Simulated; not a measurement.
# How settings change the result for liquid Al2O3 at 3000 K (175 atoms), part 2 of 3

One fixed geometry of liquid Al2O3 at 3000 K (175 atoms) is solved on a ladder of settings. A setting counts as converged where the r.m.s. difference of forces stays under 1 % of the r.m.s. force.

Kohn-Sham DFT, PBE, PAW (set soft_2), plane waves.

The cell: 70 Al and 105 O. The starting topology of bonds comes from the classical model. Only the Γ point is sampled, in a cell whose shortest periodic width is 13 Å.

So far. Step 2 (Plane-wave single point): The r.m.s. force component of 3.1 eV/Å and the pressure of 8.1 GPa set the scale for the differences below.

## 3. Charge +1 (spin polarised)

One electron is taken out with the atoms held, which probes the frontier levels; spin is allowed.

Contents of input.yaml:

```yaml
crystal:
  lattice:
    - [12.8697, 0.0, 0.0]
    - [0.0, 12.8697, 0.0]
    - [0.0, 0.0, 12.8697]
  atoms:
    [... the 175 atom lines of step 2 ...]
total_charge: 1
kpoints:
  mp_grid: { grid: [1, 1, 1] }
hamiltonian:
  xc: pbe
scf:
  occupations: { method: fermi_dirac, width: 0.025 }
  lower_state_search: "off"
output:
  forces: true
  stress: true
  populations: intrinsic
  dos:
    method: { smearing: { sigma: 0.15 } }
    de: 0.1
    projected: { site_lists: { Al: [Al], O: [O] } }
  eigenvalues: true
  write_density: true
  write_potential: true
  volumetric_format: npy
magnetization:
  spin_polarized: true
```

Command:

```
> dft run input.yaml --threads 4 --pin off --max-ram 8192MiB --backend cpu --events-out ev --progress --plain --runs-dir out
```

Numbers of over 12 decimals in the logs are rounded to 6 here.

The log of the run:

```text
[...]
Crystal: 175 atoms, lattice volume = 2131.598 Å³
Basis set: ecut = 420 eV, 41851 PW (Γ), exchange–correlation on 180×180×180 points (8 copies of the dense FFT grid, shifted against one another)
Bands: 595, of which v1, the nominal top of the filled ones, is band 420 counted from 1 (419 counted from 0)
Symmetry: 1 space group operations
[...]
k-points: 1
[...]
SCF iter   1: F=—  HF=-97453.989137 eV  |F-HF|=—  |Δ(HF+E_count)|=         —  Δρ=6.62e-2 (↑6.62e-2 ↓6.62e-2)  dr2=4.15e2  dr2_m=0.00e0  M=0.000 μB ∫|m|=0.000 μB  β_m=0.30  ethr=3.10e-3  ⟨swp⟩=6.0  Hψ=2545  notcnv=0  defer=44
[...]
spin=Collinear: Resta preconditioning applied to the charge; magnetization (m = ρ↑ − ρ↓) channel mixes plain (no charge-response kernel on spin).
SCF iter   2: F=—  HF=-97358.832892 eV  |F-HF|=—  |Δ(HF+E_count)|=    9.52e1  Δρ=2.96e-2 (↑2.96e-2 ↓2.96e-2)  dr2=9.69e1  dr2_m=0.00e0  M=0.000 μB ∫|m|=0.000 μB  β_m=0.40  ethr=3.10e-3  ⟨swp⟩=3.0  Hψ=1114  notcnv=0  defer=170
SCF iter   3: F=—  HF=-97339.252764 eV  |F-HF|=—  |Δ(HF+E_count)|=    1.96e1  Δρ=2.10e-2 (↑2.10e-2 ↓2.10e-2)  dr2=3.92e1  dr2_m=0.00e0  M=0.000 μB ∫|m|=0.000 μB  β_m=0.40  ethr=3.10e-3  ⟨swp⟩=3.0  Hψ=1117  notcnv=0  defer=170
[...]
SCF iter  34: F=-97333.416680 eV  HF=-97333.416680 eV  |F-HF|=1.85e-9  |Δ(HF+E_count)|=   7.96e-9  Δρ=4.52e-7 (↑3.44e-7 ↓4.52e-7)  dr2=9.01e-9  dr2_m=1.28e-9  M=0.945 μB ∫|m|=1.066 μB  β_m=0.26  ethr=2.52e-12  ⟨swp⟩=5.0  Hψ=5609  notcnv=0
SCF iter  35: F=-97333.416680 eV  HF=-97333.416680 eV  |F-HF|=1.60e-10  |Δ(HF+E_count)|=   3.00e-9  Δρ=2.26e-7 (↑1.56e-7 ↓2.26e-7)  dr2=2.53e-9  dr2_m=3.67e-10  M=0.945 μB ∫|m|=1.066 μB  ethr=1.07e-12  ⟨swp⟩=4.0  Hψ=5160  notcnv=0
SCF 1 converged in 35 iterations: F = -97333.416680 eV  dr2 = 2.53e-9
[...]
SCF converged after 35 iterations
Magnetization: 0.9455 μB (419.9727 up, 419.0273 down)
Absolute magnetization: 1.0677 μB (∫|ρ↑−ρ↓|, with the PAW one-centre terms)
[...]
Per-site moments (μB) at R_I (Å): [(-8.657539272336892e-5, 0.674589), (-6.389665867687727e-5, 0.639405), (-2.3741407931378437e-5, 0.659154), (-0.000241447, 0.738827), (4.500453807284439e-5, 0.650699), [...]
Free energy (F): -97333.416680 eV
[...]
Internal energy: -97333.364351 eV  (E = F + TS)
E sigma→0 (E₀):  -97333.390516 eV
Entropy (-TS):   -0.052329 eV (-0.299 meV/atom)
Fermi energy:    4.738685 eV
[...]
Σ components = -97333.416680   (vs F -97333.416680, Δ=0.00e0)
--- Forces (eV/Å), atoms counted from 1 ---
  atom   1  Al     3.10176862     3.72441299    -3.15710819
  atom   2  Al    -1.53059654     0.11175667     7.24165326
  atom   3  Al     3.13073652     3.18138752    -3.76557345
  atom   4  Al     0.42444182    -0.29466858     1.26099194
[...]
atom 175  O     -5.46132929     5.56736708    -2.52665124
  max |Σ_I F_I| component: 1.15e-4 eV/Å
--- Stress (GPa, compression-positive) ---
        9.682918      -0.149778       0.733368
       -0.149774       7.283863      -1.369912
        0.733360      -1.369923       8.261462
  P = ⅓ Tr σ = 8.4094 GPa (84.094 kbar)
--- Band table (eV) ---
[...]
--- intrinsic populations: 175 sites ---
  site symbol       q [e]    m [muB]
     0     Al      1.6825    -0.0014
     1     Al      1.6319    -0.0014
     2     Al      1.7562    -0.0009
[...]
174      O      6.9534    -0.0002
  spilling = -0.000000 (of n_electrons = 839.000000)
```

The job ended after 4.2 min (4 threads of Arm Neoverse V2, shared host; peak memory 5.5 GiB).

The program notes that spin was on with no starting moments.

Keys that differ from the reference: magnetization.spin_polarized = true, scf.lower_state_search = "off" and total_charge = 1.

Forces differ from the reference by 100 meV/Å r.m.s., 3.2 % of their size. It took 3.4 times the reference's time (shared host, so rough). The charged cell sits on a uniform background, and 4 levels, counted over both spins, are partly filled, with a moment of 0.95 μB; smearing, self-interaction or a start without moments can each leave the charge so.

Numbers from this run:

```yaml
free_energy: -97333.4167 eV
free_energy_per_atom: -556.1910 eV/atom
scf_cycles: 35
pressure: 8.409 GPa
r_m_s_force_component: 3.109 eV/Å
longest_force: 15.48 eV/Å
fermi_energy: 4.739 eV
levels_partly_filled_by_over_2_per_cent: 4
total_moment: 0.9455 μB
absolute_moment: 1.068 μB
```

Length of the force by element and coordination:

```
element  coordination  atoms  mean length of the force (eV/Å)  spread  least  most
     Al           all     70                             5.40    3.01  0.631  15.5
     Al             3      8                             7.17    3.66   2.93  12.9
     Al             4     35                             5.25    2.76  0.631  15.5
     Al             5     23                             5.18    3.10   1.34  13.7
     Al             6      4                             4.42    1.43   2.22  6.14
      O           all    105                             4.02    2.59  0.397  13.8
      O             1      1                             11.0       0   11.0  11.0
      O             2     26                             4.58    3.01  0.397  11.3
      O             3     62                             3.79    2.21  0.827  13.8
      O             4     16                             3.57    2.53   1.34  9.76
```

Intrinsic-atomic-orbital charges by element and coordination:

```
element  coordination  atoms  mean charge (e)  spread   least    most
     Al           all     70             1.34  0.0516    1.24    1.48
     Al             3      8             1.41  0.0538    1.30    1.48
     Al             4     35             1.34  0.0449    1.24    1.43
     Al             5     23             1.33  0.0352    1.28    1.39
     Al             6      4             1.29   0.045    1.24    1.35
      O           all    105           -0.884  0.0393  -0.966  -0.794
      O             1      1           -0.924       0  -0.924  -0.924
      O             2     26           -0.901  0.0373  -0.963  -0.794
      O             3     62           -0.883  0.0373  -0.965  -0.820
      O             4     16           -0.861  0.0377  -0.966  -0.814
```

Magnetic moments by element and coordination:

```
element  coordination  atoms  mean moment (μB)  spread    least    most
     Al           all     70           -1.0e-4  1.0e-4  -4.0e-4       0
     Al             3      8                 0  1.0e-4  -3.0e-4       0
     Al             4     35                 0  1.0e-4  -2.0e-4       0
     Al             5     23           -1.0e-4  1.0e-4  -4.0e-4       0
     Al             6      4           -1.0e-4  1.0e-4  -1.0e-4       0
      O           all    105            0.0075  0.0164  -2.0e-4   0.112
      O             1      1            0.0055       0   0.0055  0.0055
      O             2     26            0.0106  0.0238  -1.0e-4   0.112
      O             3     62            0.0072  0.0142  -2.0e-4  0.0561
      O             4     16            0.0042  0.0063        0  0.0222
```

Density of states as counts of states in windows of 1 eV (from the Fermi level), total and the larger projections:

```
from (eV)  to (eV)  total up  total down   O p  Al p  Al s   O s
      -18      -17      28.1        27.9   0.5   8.7   2.7  43.9
      -17      -16      26.3        26.1   0.4   7.0   1.4  43.5
      -16      -15       4.6         5.2   0.1   1.2   0.3   8.2
      -15       -9       0.0         0.0   0.0   0.0   0.0   0.0
       -9       -8       4.5         4.5   7.0   0.6   1.1   0.2
       -8       -7      13.5        13.5  20.5   2.3   3.4   0.6
       -7       -6      26.9        26.9  41.0   5.1   6.0   1.3
       -6       -5      35.6        35.5  56.0   8.2   4.7   1.6
       -5       -4      44.7        44.7  73.2  10.5   3.1   1.7
       -4       -3      51.6        51.5  88.8   9.7   1.9   1.6
       -3       -2      54.2        54.0  97.5   6.5   1.3   1.5
       -2       -1      50.4        50.2  93.7   3.8   0.7   1.1
       -1        0      32.9        32.4  61.9   1.8   0.3   0.5
        0        1       0.6         2.0   2.4   0.1   0.0   0.0
        1        2       2.0         2.0   0.8   1.1   1.5   0.5
        2        3       3.6         3.6   1.6   2.0   2.4   0.8
        3        4       9.5         9.5   3.8   6.7   5.5   2.1
        4        5      13.5        13.5   5.0  10.9   6.9   2.8
```

Between -23 and -18 eV lie 92 more states.

The levels nearest the highest filled one (over half full), pooled over k-points and spins:

```
level less the highest filled one (eV)  occupation
                                -0.112       0.991
                                -0.108       0.989
                               -0.0664       0.945
                               -0.0595       0.928
                               -0.0083       0.626
                                     0       0.545
                                  1.19           0
                                  1.19           0
                                  1.83           0
                                  1.83           0
                                  2.18           0
                                  2.19           0
```

Spin density in the ac plane at fractional y = 0.013, with atoms of Al and O within 0.2 Å of it.

Ten even steps from '0' (-0.13 × 1e-2 e/Å³) to '9' (9.09 × 1e-2 e/Å³), each cell a mean:
```
000000000000001101000000000000000000
000000000000000000000000000000000000
000000000000000000000000000000000000
000000000000000000000000000000000000
000000000000000000000000000000000000
000000000000000000000000000000000000
000000000000000000000000000000000000
000000000000000000000000000000000000
000000000000000000000000000000000000
000000000000000000000000000000000000
000000000000000000000000000000000000
000000000000000000000000000000000000
000000000000000000000000000000000000
000000000000000000000000000000000000
000000000000000000000000000000000000
000000000000000000000000000000000000
000000000001101000000000000000000000
000000000004796100000000000000000000
000000000000011000000000000000000000
000000000000000000000000000000000000
011000000000000000000000000000000000
011000011210000000000010100000000000
000000023320001122000143410000000000
000000000000015887100000000000000000
```
Columns run along a (12.9 Å), rows up along c (12.9 Å). Atoms in or near the plane, at fractional coordinates: Al at (0.90, 0.15), Al at (0.53, 0.73), Al at (0.26, 0.53), Al at (0.25, 0.79), O at (0.24, 0.07), O at (0.36, 0.26), O at (0.44, 0.02), O at (0.04, 0.11), O at (0.73, 0.45), O at (0.64, 0.06), O at (0.11, 0.84).

Valence density in the ac plane at fractional y = 0.013, with atoms of Al and O within 0.2 Å of it. It is the smooth field of the valence electrons, not physical close to the nuclei.

Ten steps, logarithmic in the rise over the least value, from '0' (0.0 e/Å³) to '9' (6.5 e/Å³), each cell a mean:
```
321111112211135775311123222233322233
322332100111112332111111234543211223
235775321122111011234322357874210012
247998532233211012456432357874200000
136887431122210012455421235543100000
123443332111100011223221122322100000
322123455421011232111333322333211123
864223565421134664323566533443322357
985212344321246876323577532333212479
763211222221235664212455421111112357
333343321111222332111222211110011223
124677532112211111221112355432111111
124687542223221124553113689853212222
323455321122211146775223689863223454
422222100011111135764322345532234666
321112211012332223443211111111123554
111124432135776422112333210001222222
000134442247998532213444310012333210
111223321135786433323343210012333211
455432222112443223221222110011221123
799742344432211122111233321011211135
899743478864223443212578742123332235
565422479974236886323699853234432223
332211356653247998422467642244432222
```
Columns run along a (12.9 Å), rows up along c (12.9 Å). Atoms in or near the plane, at fractional coordinates: Al at (0.90, 0.15), Al at (0.53, 0.73), Al at (0.26, 0.53), Al at (0.25, 0.79), O at (0.24, 0.07), O at (0.36, 0.26), O at (0.44, 0.02), O at (0.04, 0.11), O at (0.73, 0.45), O at (0.64, 0.06), O at (0.11, 0.84).

## 4. Functional PBEsol

PBEsol restores the gradient expansion of exchange for slowly varying densities and usually gives shorter bonds in solids than PBE.

This step: Kohn-Sham DFT, PBEsol, PAW (set soft_2), plane waves.

input.yaml, the sections that differ from step 3:

```yaml
hamiltonian:
  xc: pbesol
scf:
  occupations: { method: fermi_dirac, width: 0.025 }
output:
  forces: true
  stress: true
  populations: true
  dos:
    method: { smearing: { sigma: 0.15 } }
    de: 0.1
    projected: { site_lists: { Al: [Al], O: [O] } }
  eigenvalues: true
# crystal, kpoints: as in step 3
# total_charge: removed
# magnetization: removed
```

The log of the run:

```text
[...]
Crystal: 175 atoms, lattice volume = 2131.598 Å³
Basis set: ecut = 420 eV, 41851 PW (Γ), exchange–correlation on 180×180×180 points (8 copies of the dense FFT grid, shifted against one another)
Bands: 595, of which v1, the nominal top of the filled ones, is band 420 counted from 1 (419 counted from 0)
Symmetry: 1 space group operations
[...]
k-points: 1
[...]
SCF iter   1: F=—  HF=-95730.275575 eV  |F-HF|=—  |Δ(HF+E_count)|=         —  Δρ=1.30e-2  dr2=3.28e0  ethr=1.77e-3  ⟨swp⟩=6.0  Hψ=2671  notcnv=0  defer=67
[...]
SCF iter  12: F=—  HF=-95729.360263 eV  |F-HF|=—  |Δ(HF+E_count)|=   4.61e-7  Δρ=2.29e-6  dr2=1.29e-7  ethr=1.19e-11  ⟨swp⟩=15.0  Hψ=3440  notcnv=0
SCF iter  13: F=-95729.360263 eV  HF=-95729.360263 eV  |F-HF|=1.65e-8  |Δ(HF+E_count)|=   1.47e-7  Δρ=7.47e-7  dr2=1.60e-8  ethr=1.19e-11  ⟨swp⟩=4.0  Hψ=1866  notcnv=0
SCF 1 converged in 13 iterations: F = -95729.360263 eV  dr2 = 1.60e-8
[...]
SCF converged after 13 iterations
Free energy (F): -95729.360263 eV
[...]
Internal energy: -95729.360263 eV  (E = F + TS)
E sigma→0 (E₀):  -95729.360263 eV
Entropy (-TS):   -0.000000 eV (-0.000 meV/atom)
Fermi energy:    5.295238 eV
[...]
Σ components = -95729.360263   (vs F -95729.360263, Δ=0.00e0)
--- Forces (eV/Å), atoms counted from 1 ---
  atom   1  Al     3.14271798     3.78330461    -3.18126973
  atom   2  Al    -1.46023714     0.03743725     7.34906275
  atom   3  Al     3.09624007     3.27131269    -3.60042012
  atom   4  Al     0.20780327    -0.57895843     1.32582110
[...]
atom 175  O     -5.40443315     5.51282151    -2.34082511
  max |Σ_I F_I| component: 5.72e-5 eV/Å
--- Stress (GPa, compression-positive) ---
        6.199294      -0.254425       0.772070
       -0.254420       3.682647      -1.399453
        0.772064      -1.399460       4.717495
  P = ⅓ Tr σ = 4.8665 GPa (48.665 kbar)
--- Band table (eV) ---
[...]
--- Löwdin populations: 175 sites ---
  site symbol       q [e]
     0     Al      1.7030
     1     Al      1.6528
     2     Al      1.7758
[...]
174      O      6.8739
  spilling = 0.009276 (of n_electrons = 840.000000)
```

It took 76 s on 4 threads; peak memory 3.2 GiB.

Forces differ from the reference by 58 meV/Å r.m.s., 1.9 % of their size; the pressure by -3.3 GPa and the gap by -0.036 eV.

## 5. Support functions medium

With localised support functions most steps grow linearly with size, though the diagonalisation grows faster unless the density matrix is cut; this run measures error and cost at this size. Besides, the program derives a nominal cutoff of 464 eV for this run, against the reference's 420.

This step: Kohn-Sham DFT, PBE, PAW (set soft_2), localised support functions (medium).

input.yaml, the sections that differ from step 4:

```yaml
hamiltonian:
  xc: pbe
scf:
  occupations: { method: fermi_dirac, width: 0.025 }
  eigensolver: { kind: { support_functions: { accuracy: medium } } }
  max_iter: 150
output:
  forces: true
  stress: true
  populations: true
  dos:
    method: { smearing: { sigma: 0.1 } }
    de: 0.1
    projected: { site_lists: { Al: [Al], O: [O] } }
  eigenvalues: true
# crystal, kpoints: as in step 4
```

The log of the run:

```text
Warning: scf.eigensolver.kind.support_functions: disabling space-group detection — the functions' gradient is summed over unrotated k-points, so no spatial operation reduces the k-mesh or symmetrises the density; time reversal is kept, so that k and −k are solved as one point where they differ and the mesh holds both, and exact exchange and, on two spinor components, a DFT+U term hold to it where the run has them: [...]
Warning: basis.ecutwfc = 464 eV, auto-derived: no grid that the accuracy of the support functions lays serves the files at the lower one that their records recommend; a deck with other species or settings can derive another value
settings of this run that can trade accuracy for cost: scf.eigensolver.kind.support_functions [...]
[...]
Crystal: 175 atoms, lattice volume = 2131.598 Å³
Basis set: ecut = 464 eV, 48489 PW (Γ), exchange–correlation on 192×192×192 points (8 copies of the dense FFT grid, shifted against one another)
Bands: 504, of which v1, the nominal top of the filled ones, is band 420 counted from 1 (419 counted from 0)
Symmetry: 1 space group operations
k-points: 1
[...]
SCF iter   1: F=—  HF=-97328.778427 eV  |F-HF|=—  |Δ(HF+E_count)|=         —  Δρ=1.34e-1  dr2=4.06e2  ethr=1.00e-1
[...]
SCF iter  15: F=—  HF=-97329.249138 eV  |F-HF|=—  |Δ(HF+E_count)|=   1.84e-3  Δρ=1.35e-5  dr2=5.33e-6  ethr=1.62e-9  κ⁻¹=2.4e-4(r=7)
SCF iter  16: F=-97329.252702 eV  HF=-97329.252702 eV  |F-HF|=4.35e-7  |Δ(HF+E_count)|=   3.56e-3  Δρ=7.46e-6  dr2=1.54e-6  ethr=6.34e-10
SCF 1 converged in 16 iterations: F = -97329.293241 eV  dr2 = 1.54e-6
[...]
output.dos: on the support functions the solved levels are converged up to 5.285 eV from the Fermi level, so that the curves end at 4.687 eV, below the run's highest bands: a larger scf.n_extra_bands or scf.max_iter (beside forces or a stress its default or more) can extend them
SCF converged after 16 iterations
Stability not checked: this state was not tested for a lower state beside it, because the mixer in use, unlike msr1, does not test its closes by its own steps (another_mixer; see scf.mixing.algorithm and scf.lower_state_search)
Free energy (F): -97329.293241 eV
[...]
Internal energy: -97329.293241 eV  (E = F + TS)
E sigma→0 (E₀):  -97329.293241 eV
Entropy (-TS):   -0.000000 eV (-0.000 meV/atom)
Fermi energy:    5.436576 eV
[...]
Σ components = -97329.293241   (vs F -97329.293241, Δ=0.00e0)
--- Forces (eV/Å), atoms counted from 1 ---
  atom   1  Al     3.17754995     3.82430889    -3.23183339
  atom   2  Al    -1.52913026     0.09434016     7.38781035
  atom   3  Al     3.15392348     3.28384814    -3.63874727
  atom   4  Al     0.26071852    -0.54058542     1.34659052
[...]
atom 175  O     -5.43625374     5.59422895    -2.31764743
  max |Σ_I F_I| component: 3.20e-3 eV/Å
--- Stress (GPa, compression-positive) ---
        9.484411      -0.268440       0.746768
       -0.268434       6.956791      -1.429942
        0.746760      -1.429955       7.981748
  P = ⅓ Tr σ = 8.1410 GPa (81.410 kbar)
--- Band table (eV) ---
[...]
--- Löwdin populations: 175 sites ---
  site symbol       q [e]
     0     Al      1.6787
     1     Al      1.6331
     2     Al      1.7514
[...]
174      O      6.8895
  spilling = 0.009082 (of n_electrons = 840.000000)
[...]
```

Wall time 4.3 min (4 threads); peak memory 4.6 GiB; 17 min of CPU time.

The program notes that the band table was not solved further than the SCF left it and it switched symmetry off.

Keys that differ from the reference: support_functions.accuracy = "medium" and scf.max_iter = 150.

Forces differ from the reference by 1.1 meV/Å r.m.s., 0.035 % of their size, well within a tolerance of 1 %; the energy by -4.3 meV/atom. It took 4.3 min and 16 cycles; the reference's time can't be set against it, since the two runs asked for unlike analyses.

(Continued in part 3 of 3.)

[Logs are printed without paths, hosts, clocks, repeated set-up lines and the standing remarks that a program may print on its own settings, such as how far it seeks lower states.]

[Hosts, paths, dates, database ids (printed as entryN), source tags and the programs' standing remarks are cut or masked in the printed files.]
